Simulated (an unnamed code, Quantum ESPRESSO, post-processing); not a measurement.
## Ballistic transmission: vacuum gap of 7.0 Å between two Nb(110) faces

The cell holds 16 atoms: 16 Nb. Its edges and angles: a = 3.320 Å, b = 2.875 Å, c = 42.214 Å, α = 90.0°, β = 90.0°, γ = 54.7°. It derives from Nb. Regions: left lead, 8 atoms (8 Nb); right lead, 8 atoms (8 Nb). The structure is stacked along c, and the current runs across the ab planes.

- method: plane-wave DFT, PBEsol, GBRV ultrasoft pseudopotentials (and 3 further levels or steps)
- program: Quantum ESPRESSO 7.5, the unnamed code and post-processing
- settings of one run: cutoff 40 Ry, smearing, Marzari-Vanderbilt smearing, smearing width 0.01 Ry, SCF threshold 1.00e-7 Ry, gbrv-pbesol-1.5 potentials, 9×10×1 k-mesh, mpi ranks 4, pools 4, omp threads 1
- notes: Points with over 2.5 times the mean carry 86 % of T, so the mean leans on few points, and the mesh was not tested. The geometry is as built, not relaxed, and the leads are short. Semilocal functionals lack the image potential in a vacuum gap.
- conductance from T at the Fermi level, a cell (G₀ = 2e²/h): 0.0199 G₀
- conductance per area: 19.8 S/μm²
- lead channels per spin: 1.73
- the same conductance by the unnamed code: 0.0203 G₀

The junction conducts 0.0199 G₀ a cell at the Fermi level (PBEsol, GBRV ultrasoft). At the Fermi level the junction passes 1.1 % of what the leads offer.

Wall times in the study that this comes from, which may hold more runs than are used here (PBEsol, Nb, 16 atoms), on shared hosts:

| program | run | k-mesh | cutoff | hardware | wall time |
| --- | --- | --- | --- | --- | --- |
| unnamed code | SCF and transmission | 9×10×1 | 420 eV | 4 threads of Arm Neoverse V2 | 72 s |

Each time is that of one step. Some steps read the files of earlier runs, which need not all be listed here.

[Hosts, paths, dates, database ids (printed as entryN), source tags and the programs' standing remarks are cut or masked in the printed files.]

[Maps of the electrostatic potential energy from the unnamed code leave out the sawtooth potential of an applied field or a dipole correction, so their vacuum need not be flat; planar profiles and work functions include it.]
